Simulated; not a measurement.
# Ti2CS2 MXene monolayer in a perpendicular field, part 4 of 4

Aim: how the Ti2CS2 MXene monolayer screens a field along its normal, and what the field does to its bands. A positive field points along +c.

Plane-wave DFT, LDA, built-in PAW (the session's first sound run).

So far. Step 11 (Field on, atoms free, field -0.1 V/Å): The dipole is -0.0352 e·Å. Step 12 (Response, atoms relaxed): The induced dipole is that of a conductor 7.53 Å thick.

## (13) Varying the input: hamiltonian.hubbard and hamiltonian.xc = "revpbe"

This step: plane-wave DFT, LDA, built-in PAW, but for the change named below.

A run with a changed input: it repeats the earlier run at 0.05 V/Å with hamiltonian.hubbard to sites: [species: Ti, l: d, u_eff: 3.0], double_counting: amf and hamiltonian.xc from lda to revpbe.

Contents of input.yaml:

```yaml
crystal:
  lattice:
    - [3.124587889, 0.0, 0.0]
    - [-1.5622939445, 2.7059724882, 0.0]
    - [0.0, 0.0, 23.4612001601]
  atoms:
    - { symbol: S, position: [0.3333333333, 0.6666666667, 0.3836120888] }
    - { symbol: Ti, position: [0.6666666667, 0.3333333333, 0.4490961531] }
    - { symbol: C, position: [0.0, 0.0, 0.5] }
    - { symbol: Ti, position: [0.3333333333, 0.6666666667, 0.5509038469] }
    - { symbol: S, position: [0.6666666667, 0.3333333333, 0.6163879112] }
kpoints:
  mp_grid: { grid: [18, 18, 1] }
  band_path:
    path: [[0, 0, 0], [0.5, 0, 0], [0.33333333, 0.33333333, 0], [0, 0, 0]]
    npoints: 16
hamiltonian:
  xc: revpbe
  hubbard: { sites: [{ species: Ti, l: d, u_eff: 3.0 }], double_counting: amf }
scf:
  occupations: { method: fermi_dirac, width: 0.02585 }
  convergence: { dr2_threshold: 1.0e-10 }
efield:
  axis: 3
  dipole_correction: true
  ramp_position: 0.97
  ramp_width: 0.06
  amplitude: 0.05
output:
  write_potential: true
  write_density: true
  volumetric_format: npy
```

On the command line:

```
dft run input.yaml --threads 4 --pin off --max-ram 6144MiB --backend cpu --events-out ev --progress --plain --runs-dir out
```

Numbers of over 12 decimals in the logs are rounded to 6 here.

The log of the run:

```text
S: projections on atomic orbitals take those of the free atom [Ne] 3s2 3p4, of charge +0.00 (hamiltonian.pseudopotentials.projection_atoms); the dataset's partial waves leave at most 1.6e-7 of an orbital's norm unspanned inside its sphere
Ti: projections on atomic orbitals take those of the free atom [Ne] 3s2 3p6 3d2 4s2, of charge +0.00 (hamiltonian.pseudopotentials.projection_atoms); the dataset's partial waves leave at most 4.1e-7 of an orbital's norm unspanned inside its sphere
C: projections on atomic orbitals take those of the free atom [He] 2s2 2p2, of charge +0.00 (hamiltonian.pseudopotentials.projection_atoms); the dataset's partial waves leave at most 3.7e-9 of an orbital's norm unspanned inside its sphere
[...]
Crystal: 5 atoms, lattice volume = 198.366 Å³
Basis set: ecut = 420 eV, 3859 PW (Γ)
Bands: 25, of which v1, the nominal top of the filled ones, is band 20 counted from 1 (19 counted from 0)
Symmetry: 6 space group operations
k-points: 37 of 324 (time reversal used)
[...]
SCF iter   1: F=—  HF=-7075.263497 eV  |F-HF|=—  |Δ(HF+E_count)|=         —  Δρ=6.79e-2  dr2=1.87e1  ethr=3.10e-3  p=0.018 e·Å  D=1.65e-2 V/Å  ΔV_dip=-0.39 eV  dr2_dipole=9.15e-6  V_vac-E_F(+/−)=8.95/8.27 eV  ⟨swp⟩=8.4  Hψ=5218  notcnv=0
[...]
SCF iter  12: F=-7071.755891 eV  HF=-7071.755891 eV  |F-HF|=3.46e-11  |Δ(HF+E_count)|=  4.66e-10  Δρ=1.11e-7  dr2=3.17e-11  ethr=1.00e-12  p=0.017 e·Å  D=1.58e-2 V/Å  ΔV_dip=-0.37 eV  dr2_dipole=1.87e-13  V_vac-E_F(+/−)=6.18/5.48 eV  ⟨swp⟩=8.0  Hψ=3719  notcnv=0
SCF 1 converged in 12 iterations: F = -7071.755891 eV  dr2 = 3.17e-11
[...]
SCF converged after 12 iterations
Free energy (F): -7071.755891 eV
[...]
Internal energy: -7071.752420 eV  (E = F + TS)
E sigma→0 (E₀):  -7071.754155 eV
Entropy (-TS):   -0.003472 eV (-0.694 meV/atom)
Fermi energy:    0.136956 eV
Dipole field:    D = 0.015840 V/Å  (p = 0.017365 e·Å, saw-weighted, corrected)
Work function:   not extracted (applied field tilts the vacuum); planar V_es + V_field profile in the machine report
[...]
DFT+U double counting: amf (around mean field; hamiltonian.hubbard.double_counting)
--- Band table (eV; the first three rows and the last of 37) ---
  k-point 0: bands = [... 16 lower, -0.7960, -0.7960, 1.0827, 1.0827, 1.2925, 1.3339, 1.3339, 2.3728, ... 1 higher]
  k-point 1: bands = [... 16 lower, -0.8058, -0.5105, 0.5970, 0.7475, 1.1943, 1.6256, 1.6844, 2.3593, ... 1 higher]
  k-point 2: bands = [... 16 lower, -0.8446, -0.4358, -0.1724, 0.3542, 1.0548, 1.8444, 1.9313, 2.3907, ... 1 higher]
  k-point 36: bands = [... 16 lower, -2.8703, -2.3751, -2.2539, -2.2413, 2.2342, 2.4957, 2.4960, 3.2862, ... 1 higher]
Occupation matrices written to <dir>
```

It took 6.6 s on 4 threads of Intel Xeon Platinum 8488C (Sapphire Rapids), shared host; peak memory 0.71 GiB.

This step gave:

| Property | Result |
| --- | --- |
| energy at zero smearing | -7071.7542 eV |
| dipole along the normal | 0.01736 e·Å |

The electronic bands at the labelled points (eV, zero at the Fermi level):

| point | band 17 | band 18 | band 19 | band 20 | band 21 | band 22 | band 23 | band 24 |
| --- | --- | --- | --- | --- | --- | --- | --- | --- |
| Γ | -0.93 | -0.93 | 0.95 | 0.95 | 1.16 | 1.20 | 1.20 | 2.24 |
| halfway | -2.03 | -1.24 | -1.00 | -0.38 | 0.20 | 2.00 | 2.13 | 2.64 |
| M | -2.72 | -1.53 | -1.50 | -0.49 | -0.46 | 2.21 | 2.86 | 2.97 |
| halfway | -2.83 | -2.35 | -2.13 | -1.78 | 0.89 | 2.67 | 2.68 | 2.97 |
| K | -3.01 | -2.51 | -2.39 | -2.38 | 2.10 | 2.36 | 2.36 | 3.15 |
| halfway | -2.05 | -1.82 | -1.40 | -1.12 | 1.17 | 1.31 | 2.56 | 2.81 |
| Γ | -0.93 | -0.93 | 0.95 | 0.95 | 1.16 | 1.20 | 1.20 | 2.24 |

| quantity | this run | earlier run | difference |
| --- | --- | --- | --- |
| dipole along the normal (e·Å) | 0.01736 | 0.01751 | -1.5e-4 |

It moves by -0.00015 e·Å.

Of the bands kept, 3 cross the Fermi level on this path.

## (14) The same run with other settings

This step: plane-wave DFT, LDA, built-in PAW.

Another changed input: it repeats the earlier run at 0.05 V/Å with efield.dipole_correction from true to false.

input.yaml: that of step 13 with these lines changed.

```diff
@@ -17,4 +17,3 @@
 hamiltonian:
-  xc: revpbe
-  hubbard: { sites: [{ species: Ti, l: d, u_eff: 3.0 }], double_counting: amf }
+  xc: lda
 scf:
@@ -24,3 +23,3 @@
   axis: 3
-  dipole_correction: true
+  dipole_correction: false
   ramp_position: 0.97
```

The log of the run:

```text
[...]
Crystal: 5 atoms, lattice volume = 198.366 Å³
Basis set: ecut = 420 eV, 3859 PW (Γ)
Bands: 25, of which v1, the nominal top of the filled ones, is band 20 counted from 1 (19 counted from 0)
Symmetry: 6 space group operations
k-points: 37 of 324 (time reversal used)
[...]
SCF iter   1: F=—  HF=-6888.308671 eV  |F-HF|=—  |Δ(HF+E_count)|=         —  Δρ=6.41e-3  dr2=2.57e-1  ethr=1.77e-3  p=-0.000 e·Å  V_vac-E_F(+/−)=7.00/5.94 eV  ⟨swp⟩=7.9  Hψ=4953  notcnv=0
[...]
SCF iter  10: F=-6888.277693 eV  HF=-6888.277693 eV  |F-HF|=3.64e-12  |Δ(HF+E_count)|=  1.66e-10  Δρ=6.97e-8  dr2=1.42e-11  ethr=1.00e-12  p=0.026 e·Å  V_vac-E_F(+/−)=6.78/5.78 eV  ⟨swp⟩=6.6  Hψ=2621  notcnv=0
SCF 1 converged in 10 iterations: F = -6888.277693 eV  dr2 = 1.42e-11
[...]
SCF converged after 10 iterations
Free energy (F): -6888.277693 eV
[...]
Internal energy: -6888.274172 eV  (E = F + TS)
E sigma→0 (E₀):  -6888.275932 eV
Entropy (-TS):   -0.003521 eV (-0.704 meV/atom)
Fermi energy:    -0.319379 eV
Dipole field:    D = 0.023483 V/Å  (p = 0.025743 e·Å, saw-weighted)
Work function:   not extracted (applied field tilts the vacuum); planar V_es + V_field profile in the machine report
[...]
--- Band table (eV; the first three rows and the last of 37) ---
  k-point 0: bands = [... 16 lower, -1.0089, -1.0089, 0.5466, 0.5466, 0.6766, 1.0265, 1.0265, 1.8408, ... 1 higher]
  k-point 1: bands = [... 16 lower, -1.0134, -0.8473, 0.1686, 0.2875, 0.6149, 1.2085, 1.2243, 1.8595, ... 1 higher]
  k-point 2: bands = [... 16 lower, -1.0412, -0.8332, -0.5302, -0.0857, 0.4829, 1.3408, 1.3908, 1.9485, ... 1 higher]
  k-point 36: bands = [... 16 lower, -3.2028, -2.5995, -2.4576, -2.4410, 1.6511, 1.9288, 1.9290, 2.6943, ... 1 higher]
```

It took 5.7 s on 4 threads; peak memory 0.61 GiB; 21 s of CPU time.

| quantity | this run | earlier run | difference |
| --- | --- | --- | --- |
| dipole along the normal (e·Å) | 0.02574 | 0.01751 | 0.0082 |

With the dipole correction off, the periodic images add a field of their own to the typed one.

It moves by +0.00823 e·Å.

These numbers are not those of the isolated slab.

## (15) What came out

| Item | Value |
| --- | --- |
| gap without field | none |
| work function, upper face | 6.29 eV |
| equivalent conductor thickness, atoms held | 7.50 Å |
| equivalent conductor thickness, atoms relaxed | 7.53 Å |

The induced dipole equals that of a perfect conductor 7.50 Å thick, while the outer atoms lie 5.46 Å apart. Letting the atoms follow the field adds 0.03 Å to the equivalent conductor thickness: the ionic part of the response. There is no gap over 0.03 eV, with or without the field. The first relaxation ran with spin and lost its moment, and the later runs have none; other magnetic states were not tried. The MXene's terminations sit over the metal atoms of its far layer; the site over carbon or nitrogen, which some compounds prefer, was not run.

[Logs are printed without paths, hosts, clocks, repeated set-up lines and the standing remarks that a program may print on its own settings, such as how far it seeks lower states.]

[Hosts, paths, dates, database ids (printed as entryN), source tags and the programs' standing remarks are cut or masked in the printed files.]

[Maps of the electrostatic potential energy from the program leave out the sawtooth potential of an applied field or a dipole correction, so their vacuum need not be flat; planar profiles and work functions include it.]
